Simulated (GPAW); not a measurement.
# zinc-blende (ZnS)₁₋ₓ(ZnSe)ₓ at x = 0.125: the Zn K absorption edge

What does the Zn K edge look like in zinc-blende (ZnS)₁₋ₓ(ZnSe)ₓ at x = 0.125?

Main program and level: GPAW 26.7.0; X-ray absorption from dipole matrix elements to empty bands, plane-wave PAW PBE.

**1. Set-up**

The cell holds 16 atoms: 8 Zn, 7 S and 1 Se. Its edges and angles: a = 7.697 Å, b = 7.697 Å, c = 7.697 Å, α = 60.0°, β = 60.0°, γ = 60.0°. 16-atom zinc-blende cell, 1 of 8 S sites taken by Se at random, lattice constants typed for the ends and interpolated (Vegard).

**2. Relaxation**

Bond lengths around the absorber set the edge shape, so the atoms are relaxed before any spectrum.

File relax.py:

```python
import numpy as np
from ase import Atoms
from ase.parallel import parprint, paropen
from gpaw import GPAW, PW, FermiDirac, Mixer, MixerDif, setup_paths
from ase.optimize import BFGS

atoms = Atoms('ZnSZnSeZnSZnSZnSZnSZnSZnS',
    cell=[[0, 5.44225, 5.44225],
     [5.44225, 0, 5.44225],
     [5.44225, 5.44225, 0]],
    scaled_positions=[[0.99921, 0.001964, 0.003262],
     [0.123961, 0.12638, 0.123013],
     [0.997655, 0.999098, 0.50049],
     [0.122988, 0.125851, 0.62372],
     [0.998104, 0.501686, 0.000911],
     [0.125841, 0.62996, 0.124636],
     [0.0002, 0.501157, 0.498741],
     [0.128454, 0.623753, 0.624976],
     [0.499455, 0.002003, 0.002897],
     [0.62722, 0.125709, 0.125275],
     [0.502045, 0.998008, 0.501886],
     [0.623381, 0.126529, 0.625388],
     [0.499794, 0.498525, 0.997845],
     [0.623465, 0.622767, 0.125901],
     [0.499723, 0.497976, 0.501733],
     [0.623955, 0.625341, 0.626045]],
    pbc=True)
atoms.calc = GPAW(legacy_gpaw=True, mode=PW(400, force_complex_dtype=True), xc='PBE', setups={},
    kpts={'size': (3, 3, 3), 'gamma': True}, occupations=FermiDirac(0.08),
    charge=0, mixer=Mixer(0.1, 5, 50), maxiter=150,
    convergence={'density': 0.0001, 'eigenstates': 1e-6}, txt='relax.txt')
steps = []
opt = BFGS(atoms, logfile='-')
opt.attach(lambda: steps.append([atoms.get_potential_energy(), float(np.linalg.norm(atoms.get_forces(), axis=1).max())]))
done = opt.run(fmax=0.05, steps=30)
out = dict(done=bool(done), steps=steps, frac=atoms.get_scaled_positions().tolist())
import json
with paropen('out.json', 'w') as f:
    json.dump(out, f)
```

Run with:

```
$ OMP_NUM_THREADS=1 mpirun -n 4 gpaw python relax.py
```

Numbers of over 12 decimals in the logs are rounded to 6 here.

The program printed:

```text
Input parameters:
  convergence: {density: 0.0001,
                eigenstates: 1e-06}
  kpts: {gamma: True,
         size: (3, 3, 3)}
  maxiter: 150
  mixer: {backend: pulay,
          beta: 0.1,
          method: separate,
          nmaxold: 5,
          weight: 50}
  mode: {ecut: 400.0,
         force_complex_dtype: True,
         name: pw}
  occupations: {fixmagmom: False,
                name: fermi-dirac,
[...]
Forces in eV/Ang:
[...]
14 Zn    0.00165   -0.01002   -0.00664
 15 S     0.01096    0.00421   -0.01904
Step     Time          Energy          fmax
BFGS:    0 01:57:02      -53.969862        0.682839
BFGS:    1 01:57:19      -53.993009        0.552424
BFGS:    2 01:57:43      -54.046705        0.091378
BFGS:    3 01:58:01      -54.048578        0.061506
BFGS:    4 01:58:15      -54.049020        0.052672
BFGS:    5 01:58:26      -54.049620        0.046512
[key lines of the parts left out:]
Converged after 5 iterations.
Dipole moment: (-24.766220, -24.547322, -22.216832) |e|*Ang
Free energy:    -54.049620
Fermi level: 4.80188
```

Run time: 2.1 min. Hardware: 4 MPI ranks of AMD EPYC 9R14 (Zen 4), shared host; peak memory 0.37 GiB; 8.2 min of CPU time.

In 5 steps the energy fell by 80 meV (energies extrapolated to zero smearing) and the largest force to 0.046 eV/Å. Atom 7 (Zn; the text counts from 1, the script from 0) is among those that moved most, by 0.06 Å.

**3. Ground state of the crystal**

The ground state comes first: it tells whether the system has a gap, which decides how the excited electron is treated.

File scf.py:

```python
import numpy as np
from ase import Atoms
from ase.parallel import parprint, paropen
from gpaw import GPAW, PW, FermiDirac, Mixer, MixerDif, setup_paths
from gpaw.test import gen
setup_paths.insert(0, '.')
gen('Zn', name='nch1s', xcname='PBE', corehole=(1, 0, 0), write_xml=True)
from gpaw.mpi import world
world.barrier()

atoms = Atoms('ZnSZnSeZnSZnSZnSZnSZnSZnS',
    cell=[[0, 5.44225, 5.44225],
     [5.44225, 0, 5.44225],
     [5.44225, 5.44225, 0]],
    scaled_positions=[[0.9969105, 0.9988528, 0.009812],
     [0.1252951, 0.1273024, 0.1249167],
     [0.995408, 0.9958786, 0.4963743],
     [0.124329, 0.1253034, 0.6244964],
     [0.9981478, 0.5023847, 0.0010741],
     [0.1251178, 0.6264317, 0.1242564],
     [0.9970642, 0.5112036, 0.4961224],
     [0.1254378, 0.6243787, 0.6261396],
     [0.5000916, 0.999436, 0.0023707],
     [0.6246824, 0.1254278, 0.1260725],
     [0.5097311, 0.9963209, 0.4981742],
     [0.6238052, 0.1248006, 0.6273897],
     [0.4997703, 0.4999243, 0.999531],
     [0.6239585, 0.6252171, 0.125259],
     [0.5006751, 0.4996284, 0.4995324],
     [0.6251058, 0.6243668, 0.6249909]],
    pbc=True)
atoms.calc = calc = GPAW(legacy_gpaw=True, mode=PW(400, force_complex_dtype=True), xc='PBE', setups={0: 'nch1s'},
    kpts={'size': (3, 3, 3), 'gamma': True}, occupations=FermiDirac(0.05),
    charge=0, mixer=Mixer(0.1, 5, 50), maxiter=150,
    convergence={'density': 0.0001, 'eigenstates': 1e-6}, txt='scf.txt')
energy = atoms.get_potential_energy() + calc.get_reference_energy()
ef = calc.get_fermi_level()
out = dict(energy=energy, fermi=ef, forces=atoms.get_forces().tolist())
parprint(f'all-electron energy {energy:.4f} eV, Fermi level {ef:.4f} eV')
ev = np.array([[calc.get_eigenvalues(k, s) for k in range(len(calc.get_ibz_k_points()))] for s in range(calc.get_number_of_spins())])
out['homo'], out['lumo'], out['counts'] = ev[ev < ef].max(), ev[ev > ef].min(), sorted(set((ev < ef).sum((0, 2)).tolist()))
out['filled'] = (ev[:, 0] < ef).sum(1).tolist()
import json
with paropen('out.json', 'w') as f:
    json.dump(out, f)
```

Run with:

```
$ OMP_NUM_THREADS=1 mpirun -n 4 gpaw python scf.py
```

The program printed:

```text
Input parameters:
  convergence: {density: 0.0001,
                eigenstates: 1e-06}
  kpts: {gamma: True,
         size: (3, 3, 3)}
  maxiter: 150
  mixer: {backend: pulay,
          beta: 0.1,
          method: separate,
          nmaxold: 5,
          weight: 50}
  mode: {ecut: 400.0,
         force_complex_dtype: True,
         name: pw}
  occupations: {fixmagmom: False,
                name: fermi-dirac,
                width: 0.05}
  setups: {0: nch1s}
  xc: PBE

Initialize ...

[... PAW data sets ...]

Reference energy: -532997.485349  # eV

Spin-paired calculation

[... convergence settings ...]
Symmetries present (total): 1
  [... symmetry matrices ...]

27 k-points: 3 x 3 x 3 Monkhorst-Pack grid
14 k-points in the irreducible part of the Brillouin zone
       k-points in crystal coordinates                weights
   0:     0.00000000    0.00000000    0.00000000          1/27
   1:     0.00000000    0.00000000    0.33333333          2/27
   2:     0.00000000    0.33333333   -0.33333333          2/27
   3:     0.00000000    0.33333333    0.00000000          2/27
   4:     0.00000000    0.33333333    0.33333333          2/27
   5:     0.33333333   -0.33333333   -0.33333333          2/27
   6:     0.33333333   -0.33333333    0.00000000          2/27
   7:     0.33333333   -0.33333333    0.33333333          2/27
   8:     0.33333333    0.00000000   -0.33333333          2/27
   9:     0.33333333    0.00000000    0.00000000          2/27
          ...
  13:     0.33333333    0.33333333    0.33333333          2/27

Wave functions: Plane wave expansion
  Cutoff energy: 400.000 eV
  Number of coefficients (min, max): 5840, 5961
  Pulay-stress correction: 0.000000 eV/Ang^3 (de/decut=0.000000)
  Using FFTW library
  Wavefunction extrapolation:
    Improved wavefunction reuse through dual PAW basis

Occupation numbers: Fermi-Dirac:
  width: 0.0500  # eV

Eigensolver
   Davidson(niter=2)

Densities:
  Coarse grid: 36*36*36 grid
  Fine grid: 72*72*72 grid
  Total Charge: 0.000000

Density mixing:
  Method: separate
  Backend: pulay
  Linear mixing parameter: 0.1
  old densities: 5
  Width of damping distribution: 1.1
  Damping of long wavelength oscillations: 50

[... Hamiltonian set-up ...]
Number of atoms: 16
Number of atomic orbitals: 104
Number of bands in calculation: 91
Number of valence electrons: 144
Bands to converge: occupied

... initialized

Initializing position-dependent things.

Density initialized from atomic densities
Creating initial wave functions:
  91 bands from LCAO basis set

                             Zn

                    Zn
                      Zn

             Zn            Zn
                        S
                  Zn         Zn
                S   Zn
                  S

         S             S

              S
                Se

       S

Atomic positions and initial magnetic moments

Positions:
   0 Zn     5.489406    5.478836   10.861443    ( 0.0000,  0.0000,  0.0000)
   1 S      1.372639    1.361715    1.374699    ( 0.0000,  0.0000,  0.0000)
   2 Zn     8.121213    8.118652   10.837079    ( 0.0000,  0.0000,  0.0000)
   3 Se     4.080598    4.075295    1.358562    ( 0.0000,  0.0000,  0.0000)
   4 Zn     2.739949    5.438015    8.166273    ( 0.0000,  0.0000,  0.0000)
   5 S      4.085432    1.357157    4.090120    ( 0.0000,  0.0000,  0.0000)
   6 Zn     5.482120    8.126295    8.208370    ( 0.0000,  0.0000,  0.0000)
[...]
13 S      4.084279    4.077429    6.798326    ( 0.0000,  0.0000,  0.0000)
  14 Zn     5.437683    5.443379    5.443902    ( 0.0000,  0.0000,  0.0000)
  15 S      6.799317    6.803339    6.799942    ( 0.0000,  0.0000,  0.0000)

Unit cell:
           periodic     x           y           z      points  spacing
  1. axis:    yes    0.000000    5.442250    5.442250    36     0.1746
  2. axis:    yes    5.442250    0.000000    5.442250    36     0.1746
  3. axis:    yes    5.442250    5.442250    0.000000    36     0.1746

  Lengths:   7.696504   7.696504   7.696504
  Angles:   60.000000  60.000000  60.000000

Effective grid spacing dv^(1/3) = 0.1905

iter:   1   -55.373674
iter:   2   -55.350598   -0.17  -1.18
iter:   3   -53.969022   -0.99  -1.24
iter:   4   -54.095752   -1.51  -1.58
iter:   5   -54.549315   -1.39  -1.65
iter:   6   -54.140368   -2.07  -1.96
iter:   7   -54.049846   -2.05  -2.46
iter:   8   -54.048290   -3.24  -2.98
iter:   9   -54.049675c  -3.68  -3.29
iter:  10   -54.050244c  -3.61  -3.22
iter:  11   -54.048892c  -4.33  -3.40
iter:  12   -54.048897c  -4.52  -3.67
iter:  13   -54.049011c  -4.91  -3.80
iter:  14   -54.048888c  -5.25  -4.01c
iter:  15   -54.048890c  -5.90  -4.76c
iter:  16   -54.048892c  -6.29c -4.77c

Converged after 16 iterations.

Dipole moment: (-24.767179, -24.548560, -22.216634) |e|*Ang

Energy contributions relative to reference atoms: (reference = -532997.485349)

Kinetic:        +93.757818
Potential:      -79.285667
External:        +0.000000
XC:             -68.523504
Entropy (-ST):   -0.000000
Local:           +0.002461
SIC:             +0.000000
--------------------------
Free energy:    -54.048892
Extrapolated:   -54.048892

Showing only first 2 kpts
 Kpt  Band  Eigenvalues  Occupancy
  0    70      3.79052    2.00000
  0    71      3.79132    2.00000
  0    72      5.70375    0.00000
  0    73      6.90520    0.00000

  1    70      3.55432    2.00000
  1    71      3.55621    2.00000
  1    72      6.81700    0.00000
  1    73      7.06762    0.00000

Fermi level: 4.77314

Gap: 1.912 eV
Transition (v -> c):
  (s=0, k=0, n=71, [0.00, 0.00, 0.00]) -> (s=0, k=0, n=72, [0.00, 0.00, 0.00])
No difference between direct/indirect transitions

Forces in eV/Ang:
  0 Zn   -0.00427    0.00321   -0.00825
  1 S    -0.01561   -0.01187   -0.00617
  2 Zn    0.02640    0.02442    0.02322
  3 Se    0.00748   -0.00401    0.00326
  4 Zn   -0.01406   -0.00739   -0.01333
  5 S    -0.00753    0.00447    0.00449
  6 Zn   -0.01342    0.00877   -0.01732
[...]
13 S    -0.00199    0.00878    0.00040
 14 Zn    0.00119   -0.01184   -0.00532
 15 S     0.01361    0.00206   -0.01798
Scalar-relativistic atomic PBE calculation for Zn (Zinc, Z=30)
Core hole in 1s state (1s occupation: 2.0)
600 radial gridpoints.
|------------------------------------------------|
|------------------------------------------------|
[... the atom generator's iteration count ...]

Energy contributions:
-------------------------
Kinetic:    +1823.613160
XC:           -71.504391
Potential:  -3547.729445
-------------------------
Total:      -1795.620676

state      eigenvalue         ekin         rmax
-----------------------------------------------
1s^2.0 :  -349.886846   450.954911        0.033
2s^2.0 :   -42.553114    85.456797        0.189
2p^6.0 :   -36.898923    83.258415        0.152
3s^2.0 :    -4.747216    18.925213        0.588
3p^6.0 :    -3.065290    16.692437        0.592
3d^10.0:    -0.372700    11.038803        0.566
4s^2.0 :    -0.219651     1.423087        2.092
4p^0.0 :    -0.041035     0.518678        3.084
-----------------------------------------------
(units: Bohr and Hartree)

Generating PAW setup
Kinetic energy of the core from tauc = 1727.898395
Cutoffs:
rc(s)=2.430
rc(p)=2.400
rc(d)=2.230
rc(vbar)=2.260
rc(comp)=2.200
rc(nct)=2.430

Kinetic energy of the core states: 1710.378955
Charge: 0.0
Core electrons: 18.0
Valence electrons: 12.0
Pseudo-core charge: 0.104275
Shape function alpha=2.066
Pseudo-electron charge 3.892839
state    eigenvalue         norm
--------------------------------
4s(2) :    -0.219651     1.125459
*s    :     0.780349
4p(0) :    -0.041035     1.007410
*p    :     0.958965
3d(10):    -0.372700     0.153765
*d    :     0.627300
--------------------------------

Diagonalizing with gridspacing h=0.050

state   all-electron     PAW
-------------------------------
4s:      -0.219651    -0.219820
4p:      -0.041035    -0.041071
3d:      -0.372700    -0.373322
*f:                    0.071886
-------------------------------
all-electron energy -533051.5342 eV, Fermi level 4.7731 eV
```

Elapsed: 43 s, on 4 MPI ranks; peak memory 0.35 GiB; 2.8 min of CPU time.

The mesh shows a gap of 1.91 eV. The excited electron is kept all the same, so that all members of the series, with or without a gap, are treated alike.

**4. Reference energy of the cell**

The photon energy needs a difference of total energies, so the cell and mesh of the coming hole run are first run without a hole.

scf.py: that of step 3 with these lines changed.

```diff
@@ -32,3 +32,3 @@
 atoms.calc = calc = GPAW(legacy_gpaw=True, mode=PW(400, force_complex_dtype=True), xc='PBE', setups={0: 'nch1s'},
-    kpts={'size': (3, 3, 3), 'gamma': True}, occupations=FermiDirac(0.05),
+    kpts={'size': (3, 3, 3), 'gamma': True}, occupations=FermiDirac(0.02),
     charge=0, mixer=Mixer(0.1, 5, 50), maxiter=150,
```

The program printed:

```text
Input parameters:
  convergence: {density: 0.0001,
                eigenstates: 1e-06}
  kpts: {gamma: True,
         size: (3, 3, 3)}
  maxiter: 150
  mixer: {backend: pulay,
          beta: 0.1,
          method: separate,
          nmaxold: 5,
          weight: 50}
  mode: {ecut: 400.0,
         force_complex_dtype: True,
         name: pw}
  occupations: {fixmagmom: False,
                name: fermi-dirac,
[...]
*s    :     0.780349
4p(0) :    -0.041035     1.007410
*p    :     0.958965
3d(10):    -0.372700     0.153765
*d    :     0.627300
--------------------------------

Diagonalizing with gridspacing h=0.050

state   all-electron     PAW
-------------------------------
4s:      -0.219651    -0.219820
4p:      -0.041035    -0.041071
3d:      -0.372700    -0.373322
*f:                    0.071886
-------------------------------
all-electron energy -533051.5342 eV, Fermi level 4.3705 eV
[key lines of the parts left out:]
Converged after 16 iterations.
Dipole moment: (-24.767179, -24.548560, -22.216634) |e|*Ang
Free energy:    -54.048892
Fermi level: 4.37045
```

It took 43 s on 4 MPI ranks; peak memory 0.35 GiB.

Reference energy: -533051.534 eV with the cores included.

[end of part 1 of 3]

[Banner, clock and machine lines of the logs are left out without a mark of their own.]

[Logs are printed without paths, hosts, clocks, repeated set-up lines and the standing remarks that a program may print on its own settings, such as how far it seeks lower states.]

[Hosts, paths, dates, database ids (printed as entryN), source tags and the programs' standing remarks are cut or masked in the printed files.]

[Lists of maxima count a maximum above −3 eV only where it reaches 4 % of the highest in the window and stands out from its surroundings by 2 % of it (1.5 % where it reaches 55 %); shoulders and weaker maxima are passed over, and of the rest the first, up to two pre-edge ones and the few strongest are named.]
